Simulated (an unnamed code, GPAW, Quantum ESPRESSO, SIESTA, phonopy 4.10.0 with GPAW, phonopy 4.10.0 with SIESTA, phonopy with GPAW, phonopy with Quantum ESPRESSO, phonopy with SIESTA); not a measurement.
# BaHf (Pm-3m): zone-centre modes from displaced atoms, part 2 of 2

Wanted: relaxed cell and Γ modes of BaHf (Pm-3m), from more than one program.

Quantum ESPRESSO 7.5; DFT LDA, plane waves, GBRV ultrasoft pseudopotentials (first level; the others are named where they enter).

So far, highest optical zone-centre mode (no LO-TO term) (cm⁻¹): step 5 (force constants by phonopy, Quantum ESPRESSO LDA (own cell)) 111.

The structure was built from a prototype and need not be the compound's stable phase.

**7. Force constants by phonopy, GPAW LDA**

Level of this step: DFT LDA, scalar-relativistic, plane waves, GPAW PAW setups (phonopy 4.10.0 with GPAW).

Contents of phonons.py:

```python
import numpy as np
import phonopy

ph = phonopy.load('phonopy_disp.yaml', produce_fc=False, is_nac=False)
f = np.load('forces.npy')
ph.forces = f - f.mean(axis=1, keepdims=True)
ph.produce_force_constants()
ph.symmetrize_force_constants()
ph.run_qpoints([[0, 0, 0]])
print('THz', np.round(ph.qpoints.frequencies[0], 3))
ph.set_irreps([0, 0, 0], degeneracy_tolerance=0.05)
ph.show_irreps()
```

Started as:

```console
> python phonons.py
```

Output:

```text
THz [0.    0.    0.    3.366 3.366 3.366]

-------------------------------
  Irreducible representations
-------------------------------
q-point: [0. 0. 0.]
Point group: m-3m
Point group at q-point: m-3m

Original rotation matrices:

     1         2         3         4         5         6
 --------  --------  --------  --------  --------  --------
  1  0  0  -1  0  0   0 -1  0   0  1  0  -1  0  0   1  0  0
  0  1  0   0 -1  0   1  0  0  -1  0  0   0 -1  0   0  1  0
  0  0  1   0  0 -1   0  0  1   0  0 -1   0  0  1   0  0 -1

     7         8         9        10        11        12
 --------  --------  --------  --------  --------  --------
  0  1  0   0 -1  0   1  0  0  -1  0  0   0 -1  0   0  1  0
 -1  0  0   1  0  0   0 -1  0   0  1  0  -1  0  0   1  0  0
  0  0  1   0  0 -1   0  0 -1   0  0  1   0  0 -1   0  0  1

    13        14        15        16        17        18
 --------  --------  --------  --------  --------  --------
 -1  0  0   1  0  0   0  1  0   0 -1  0   0  0  1   0  0 -1
  0  1  0   0 -1  0   1  0  0  -1  0  0   1  0  0  -1  0  0
  0  0 -1   0  0  1   0  0 -1   0  0  1   0  1  0   0 -1  0

    19        20        21        22        23        24
 --------  --------  --------  --------  --------  --------
  0  0  1   0  0 -1   0  0  1   0  0 -1   0  0  1   0  0 -1
  0 -1  0   0  1  0  -1  0  0   1  0  0   0  1  0   0 -1  0
  1  0  0  -1  0  0   0 -1  0   0  1  0  -1  0  0   1  0  0

    25        26        27        28        29        30
 --------  --------  --------  --------  --------  --------
  0  0 -1   0  0  1   0  0 -1   0  0  1   0  0 -1   0  0  1
  1  0  0  -1  0  0   0 -1  0   0  1  0  -1  0  0   1  0  0
  0 -1  0   0  1  0  -1  0  0   1  0  0   0  1  0   0 -1  0

    31        32        33        34        35        36
 --------  --------  --------  --------  --------  --------
  0  0 -1   0  0  1   0  1  0   0 -1  0   1  0  0  -1  0  0
[...]
37        38        39        40        41        42
 --------  --------  --------  --------  --------  --------
[...]
43        44        45        46        47        48
 --------  --------  --------  --------  --------  --------
[...]
Transformation matrix:

 1.000  0.000  0.000
 0.000  1.000  0.000
 0.000  0.000  1.000

Rotation matrices after transformation matrix:

     E         i        C4        S4       C4^2       sgh
 --------  --------  --------  --------  --------  --------
[...]
C4        S4       C4^2       sgh       C2        sgd
 --------  --------  --------  --------  --------  --------
[...]
C4^2       sgh       C2        sgd       C3        S6
 --------  --------  --------  --------  --------  --------
[...]
C2        sgd       C3        S6        C4        S4
 --------  --------  --------  --------  --------  --------
[...]
C3        S6        C2        sgd       C3        S6
 --------  --------  --------  --------  --------  --------
[...]
C4        S4        C3        S6        C4        S4
 --------  --------  --------  --------  --------  --------
[...]
0  1  0   0 -1  0   0  0  1   0  0 -1   0  0  1   0  0 -1
  1  0  0  -1  0  0   1  0  0  -1  0  0   0 -1  0   0  1  0

    C3        S6        C2        sgd       C3        S6
 --------  --------  --------  --------  --------  --------
  0 -1  0   0  1  0  -1  0  0   1  0  0   0 -1  0   0  1  0
  0  0  1   0  0 -1   0  0  1   0  0 -1   0  0 -1   0  0  1
 -1  0  0   1  0  0   0  1  0   0 -1  0   1  0  0  -1  0  0

    C2        sgd       C3        S6        C4        S4
 --------  --------  --------  --------  --------  --------
 -1  0  0   1  0  0   0  1  0   0 -1  0   1  0  0  -1  0  0
  0  0 -1   0  0  1   0  0 -1   0  0  1   0  0 -1   0  0  1
  0 -1  0   0  1  0  -1  0  0   1  0  0   0  1  0   0 -1  0

Character table:

  1 (  -0.000): T1u
    ( 3,   0.0) ( 3, 180.0) ( 1,   0.0) ( 1, 180.0) ( 1, 180.0) ( 1,   0.0)
    ( 1,   0.0) ( 1, 180.0) ( 1, 180.0) ( 1,   0.0) ( 1, 180.0) ( 1,   0.0)
    ( 1, 180.0) ( 1,   0.0) ( 1, 180.0) ( 1,   0.0) ( 0,   0.0) ( 0,   0.0)
    ( 1, 180.0) ( 1,   0.0) ( 0,   0.0) ( 0,   0.0) ( 1,   0.0) ( 1, 180.0)
    ( 0,   0.0) ( 0,   0.0) ( 1, 180.0) ( 1,   0.0) ( 0,   0.0) ( 0,   0.0)
    ( 1,   0.0) ( 1, 180.0) ( 0,   0.0) ( 0,   0.0) ( 1,   0.0) ( 1, 180.0)
    ( 0,   0.0) ( 0,   0.0) ( 1, 180.0) ( 1,   0.0) ( 0,   0.0) ( 0,   0.0)
    ( 1, 180.0) ( 1,   0.0) ( 0,   0.0) ( 0,   0.0) ( 1,   0.0) ( 1, 180.0)

  4 (   3.366): T1u
    ( 3,   0.0) ( 3, 180.0) ( 1,   0.0) ( 1, 180.0) ( 1, 180.0) ( 1,   0.0)
    ( 1,   0.0) ( 1, 180.0) ( 1, 180.0) ( 1,   0.0) ( 1, 180.0) ( 1,   0.0)
    ( 1, 180.0) ( 1,   0.0) ( 1, 180.0) ( 1,   0.0) ( 0,   0.0) ( 0,   0.0)
    ( 1, 180.0) ( 1,   0.0) ( 0,   0.0) ( 0,   0.0) ( 1,   0.0) ( 1, 180.0)
    ( 0,   0.0) ( 0,   0.0) ( 1, 180.0) ( 1,   0.0) ( 0,   0.0) ( 0,   0.0)
    ( 1,   0.0) ( 1, 180.0) ( 0,   0.0) ( 0,   0.0) ( 1,   0.0) ( 1, 180.0)
    ( 0,   0.0) ( 0,   0.0) ( 1, 180.0) ( 1,   0.0) ( 0,   0.0) ( 0,   0.0)
    ( 1, 180.0) ( 1,   0.0) ( 0,   0.0) ( 0,   0.0) ( 1,   0.0) ( 1, 180.0)
```

Numbers from this step:

| Quantity | Value |
| --- | --- |
| highest optical zone-centre mode (no LO-TO term) | 112.3 cm⁻¹ |
| lowest optical zone-centre mode | 112.3 cm⁻¹ |

No LO-TO term; unit eigenvectors of the mass-weighted matrix. The modes at Γ (shares of kinetic energy by element, %):

```csv
mode,frequency (cm⁻¹),symmetry,Ba %,Hf %
1,0.0,T1u,43,57
2,0.0,T1u,43,57
3,0.0,T1u,43,57
4,112.3,T1u,57,43
5,112.3,T1u,57,43
6,112.3,T1u,57,43
```

The highest optical mode goes from 111.3 cm⁻¹ in the first level to 112.3 cm⁻¹ in the same cell.

**8. The two compared: Quantum ESPRESSO LDA GBRV ultrasoft 40 (own cell) and GPAW LDA 500**

Modes are matched by rank at each shared wavevector, so modes of unlike symmetry can be paired where their order differs.

Worked out from the results:

| Property | Result |
| --- | --- |
| root-mean-square difference | 0.95 cm⁻¹ |
| largest difference | 0.95 cm⁻¹ |

Mode numbers are those of the first run; the acoustic modes at Γ are left out. Frequencies side by side, by row:

```csv
q (reciprocal lattice),mode,Quantum ESPRESSO LDA GBRV ultrasoft 40 (own cell) (cm⁻¹),GPAW LDA 500 (cm⁻¹)
0 0 0,4,111.3,112.3
0 0 0,5,111.3,112.3
0 0 0,6,111.3,112.3
```

The largest difference on the solved modes is 0.95 cm⁻¹, 0.85 % of the first level's highest frequency.

**9. Displaced cells, GPAW LDA dzp**

Atomic orbitals (dzp) on a grid make a smaller and less complete basis than plane waves.

This step: DFT LDA, scalar-relativistic, numerical atomic orbitals (dzp), GPAW PAW setups (GPAW 26.7.0).

Contents of forces.py:

```python
import os
import numpy as np
from ase.io import read, write
from gpaw import GPAW, FermiDirac
from glob import glob
from ase.parallel import parprint, world

def calculator(label):
    return GPAW(mode='lcao', basis='dzp', h=0.14, xc='LDA', kpts={'size': (12, 12, 12), 'gamma': True},
                occupations=FermiDirac(0.1), convergence={'density': 1e-7}, maxiter=200, txt=label + '.txt')

forces = []
for name in sorted(glob('POSCAR-*')):
    atoms = read(name, format='vasp')
    atoms.calc = calculator(name.replace('POSCAR', 'disp'))
    forces.append(atoms.get_forces())
    parprint(name, 'energy', round(atoms.get_potential_energy(), 6), 'eV  largest force', round(float(abs(forces[-1]).max()), 5), 'eV/A', flush=True)
if world.rank == 0:
    np.save('forces.npy', np.array(forces))
```

Contents of POSCAR:

```
Ba Hf
 1.0000000000000000
     3.8704672000000020    0.0000000000000000    0.0000000000000000
     0.0000000000000000    3.8704672000000020    0.0000000000000000
     0.0000000000000000    0.0000000000000000    3.8704672000000020
 Ba  Hf 
   1   1
Direct
  0.0000000000000000  0.0000000000000000  0.0000000000000000
  0.4999999999999999  0.4999999999999999  0.4999999999999999
```

Contents of displace.py:

```python
import phonopy
from phonopy.interface.calculator import read_crystal_structure, write_supercells_with_displacements

cell, info = read_crystal_structure('POSCAR', interface_mode='vasp')
ph = phonopy.Phonopy(cell, supercell_matrix=[1, 1, 1], primitive_matrix='P')
ph.generate_displacements(distance=0.01)
write_supercells_with_displacements('vasp', ph.supercell, ph.supercells_with_displacements)
ph.save('phonopy_disp.yaml')
print(len(ph.supercells_with_displacements), 'displaced supercells of', len(ph.supercell), 'atoms')
```

Started as:

```console
> python displace.py
> mpirun -n 2 gpaw python forces.py
```

Output:

```text

```

The run was cut off at its time limit.

The time allotted to this level ran out, so this level gives no phonons.

**10. Displaced cells, SIESTA PBEsol TZP**

Strictly confined atomic orbitals (TZP) keep the basis small; forces then carry an error of the basis and a ripple from the real-space grid.

This step: DFT PBEsol, numerical atomic orbitals (TZP), PseudoDojo norm-conserving pseudopotentials converted to PSML (SIESTA 5.4.2).

Contents of forces.py:

```python
import os
import numpy as np
from ase.io import read, write
from ase.units import Rydberg
from ase.calculators.siesta import Siesta
from ase.calculators.siesta.parameters import Species
from glob import glob

def calculator(label):
    return Siesta(label='siesta', directory=label, command='mpirun -n 2 siesta < PREFIX.fdf > PREFIX.out', xc='PBEsol', basis_set='TZP',
                  energy_shift=0.02 * Rydberg, mesh_cutoff=800 * Rydberg, spin='non-polarized', pseudo_path=os.path.abspath('pseudo'), symlink_pseudos=True,
                  species=[Species(symbol=e, basis_set='TZP', pseudopotential=e + '.psml') for e in ['Ba', 'Hf']],
                  fdf_arguments={'kgrid.MonkhorstPack': ['12 0 0 0.0', '0 12 0 0.0', '0 0 12 0.0'], 'SCF.DM.Tolerance': 1e-6, 'MaxSCFIterations': 200, 'SCF.MustConverge': True,
                                 'ElectronicTemperature': '0.1 eV', 'SCF.Mixer.Weight': 0.2, 'SCF.Mixer.History': 8, 'Diag.ParallelOverK': True,
                                 'Grid.CellSampling': ['0.5 0.5 0.0', '0.5 0.0 0.5', '0.0 0.5 0.5']})

forces = []
for name in sorted(glob('POSCAR-*')):
    atoms = read(name, format='vasp')
    atoms.calc = calculator(name.replace('POSCAR', 'disp'))
    forces.append(atoms.get_forces())
    print(name, 'energy', round(atoms.get_potential_energy(), 6), 'eV  largest force', round(float(abs(forces[-1]).max()), 5), 'eV/A', flush=True)
np.save('forces.npy', np.array(forces))
```

POSCAR is that of step 9.

displace.py is that of step 9.

Started as:

```console
> python displace.py
> python forces.py
```

Output:

```text
POSCAR-001 energy -2291.431458 eV  largest force 0.07906 eV/A
POSCAR-002 energy -2291.43146 eV  largest force 0.07905 eV/A
```

Worked out from the results:

* net force left over, by displaced cell: 4.00e-5, 2.60e-4 eV/Å

The largest force component is 0.079 eV/Å.

**11. From forces to phonons, SIESTA PBEsol TZP**

phonons.py is that of step 7.

Started as:

```console
> python phonons.py
```

Output:

```text
THz [0.    0.    0.    4.987 4.987 4.987]

-------------------------------
  Irreducible representations
-------------------------------
q-point: [0. 0. 0.]
Point group: m-3m
Point group at q-point: m-3m

Original rotation matrices:

     1         2         3         4         5         6
 --------  --------  --------  --------  --------  --------
  1  0  0  -1  0  0   0 -1  0   0  1  0  -1  0  0   1  0  0
  0  1  0   0 -1  0   1  0  0  -1  0  0   0 -1  0   0  1  0
  0  0  1   0  0 -1   0  0  1   0  0 -1   0  0  1   0  0 -1

     7         8         9        10        11        12
 --------  --------  --------  --------  --------  --------
[...]
13        14        15        16        17        18
 --------  --------  --------  --------  --------  --------
[...]
37        38        39        40        41        42
[...]
43        44        45        46        47        48
[...]
Transformation matrix:

 1.000  0.000  0.000
 0.000  1.000  0.000
 0.000  0.000  1.000

Rotation matrices after transformation matrix:

[...]
C4        S4       C4^2       sgh       C2        sgd
[...]
C4^2       sgh       C2        sgd       C3        S6
[...]
C2        sgd       C3        S6        C4        S4
[...]
C3        S6        C2        sgd       C3        S6
[...]
C4        S4        C3        S6        C4        S4
[...]
C3        S6        C2        sgd       C3        S6
 --------  --------  --------  --------  --------  --------
[...]
C2        sgd       C3        S6        C4        S4
 --------  --------  --------  --------  --------  --------
[...]
0  0 -1   0  0  1   0  0 -1   0  0  1   0  0 -1   0  0  1
  0 -1  0   0  1  0  -1  0  0   1  0  0   0  1  0   0 -1  0

Character table:

  1 (  -0.000): T1u
    ( 3,   0.0) ( 3, 180.0) ( 1,   0.0) ( 1, 180.0) ( 1, 180.0) ( 1,   0.0)
    ( 1,   0.0) ( 1, 180.0) ( 1, 180.0) ( 1,   0.0) ( 1, 180.0) ( 1,   0.0)
    ( 1, 180.0) ( 1,   0.0) ( 1, 180.0) ( 1,   0.0) ( 0,   0.0) ( 0,   0.0)
[...]
4 (   4.987): T1u
[...]
( 0,   0.0) ( 0,   0.0) ( 1, 180.0) ( 1,   0.0) ( 0,   0.0) ( 0,   0.0)
    ( 1, 180.0) ( 1,   0.0) ( 0,   0.0) ( 0,   0.0) ( 1,   0.0) ( 1, 180.0)
```

Worked out from the results:

* highest optical zone-centre mode (no LO-TO term): 166.3 cm⁻¹
* lowest optical zone-centre mode: 166.3 cm⁻¹

No LO-TO term; unit eigenvectors of the mass-weighted matrix. The modes at Γ (shares of kinetic energy by element, %):

```csv
mode,frequency (cm⁻¹),symmetry,Ba %,Hf %
1,0.0,T1u,43,57
2,0.0,T1u,43,57
3,0.0,T1u,43,57
4,166.3,T1u,57,43
5,166.3,T1u,57,43
6,166.3,T1u,57,43
```

The highest optical mode goes from 111 cm⁻¹ in the first level to 166 cm⁻¹ in the same cell, which was relaxed with LDA and not with PBEsol.

**12. The two compared: Quantum ESPRESSO LDA GBRV ultrasoft 40 (own cell) and SIESTA PBEsol TZP**

Numbers from this step:

```
root-mean-square difference : 55.01 cm⁻¹
largest difference          : 55.01 cm⁻¹
```

Optical modes, paired by symmetry label. Frequencies side by side, by row:

```csv
q (reciprocal lattice),mode,Quantum ESPRESSO LDA GBRV ultrasoft 40 (own cell) (cm⁻¹),SIESTA PBEsol TZP (cm⁻¹)
0 0 0,4,111.3,166.3
0 0 0,5,111.3,166.3
0 0 0,6,111.3,166.3
```

The largest difference on the solved modes is 55.0 cm⁻¹, 49 % of the first level's highest frequency, on a mode that goes from 111 to 166 cm⁻¹.

**13. All levels side by side**

Results are set side by side.

Optical modes at the zone centre, no LO-TO term. Levels:

```csv
level,volume (Å³/atom),highest (cm⁻¹),median (cm⁻¹),lowest optical (cm⁻¹),imaginary modes
Quantum ESPRESSO LDA GBRV ultrasoft 40 (own cell),28.99,111.3,111.3,111.3,0
GPAW LDA 500,28.99,112.3,112.3,112.3,0
SIESTA PBEsol TZP,28.99,166.3,166.3,166.3,0
```

The highest mode spans 111.3 to 166.3 cm⁻¹ over the rows.

**14. Summary of results**

```json
{
  "space group after relaxation": "Pm-3m",
  "highest and lowest optical mode, Quantum ESPRESSO LDA GBRV ultrasoft 40 (own cell)": "111 and 111 cm⁻¹",
  "highest and lowest optical mode, GPAW LDA 500": "112 and 112 cm⁻¹",
  "highest and lowest optical mode, SIESTA PBEsol TZP": "166 and 166 cm⁻¹",
  "highest optical zone-centre mode (no LO-TO term) (first level)": "111.3 cm⁻¹"
}
```

**Reading.** With Quantum ESPRESSO LDA the optical modes of BaHf at the zone centre lie at 111 cm⁻¹, so it is stable at Γ. In the first level's cell, GPAW LDA 500 misses Quantum ESPRESSO LDA GBRV ultrasoft 40 by 0.85 %, and SIESTA PBEsol TZP, the farthest, misses it by 49 % of its highest frequency (root mean square). GPAW LDA 500 and SIESTA PBEsol TZP stand 49 % apart by the same measure. The levels ran on unlike k meshes (10×10×10 and 12×12×12), which enters the differences in a metal. Where modes are paired by rank, a crossing of modes can hide larger changes than these shares show. No phonons were obtained from GPAW LDA dzp. No row of the table has an imaginary mode at the zone centre; other wavevectors were not solved. These are harmonic frequencies at zero temperature: anharmonic shifts and linewidths and thermal expansion are left out. Spin-orbit coupling is left out, which can matter for the heavy elements here. In a metal the frequencies hang on the k mesh and the smearing, most of all near Kohn anomalies. The unnamed code's run uses PAW files made for PBE under another functional. The structure is a hypothetical one, built on a prototype. The electrons are smeared by 0.1 eV in the forces, which acts like an electron temperature; in a metal or semimetal, modes can move by several per cent with it and with the k mesh.

[Host names and launcher messages were left out of these logs when they were recorded.]

[Logs are printed without paths, hosts, clocks, repeated set-up lines and the standing remarks that a program may print on its own settings, such as how far it seeks lower states.]

[Hosts, paths, dates, database ids (printed as entryN), source tags and the programs' standing remarks are cut or masked in the printed files.]
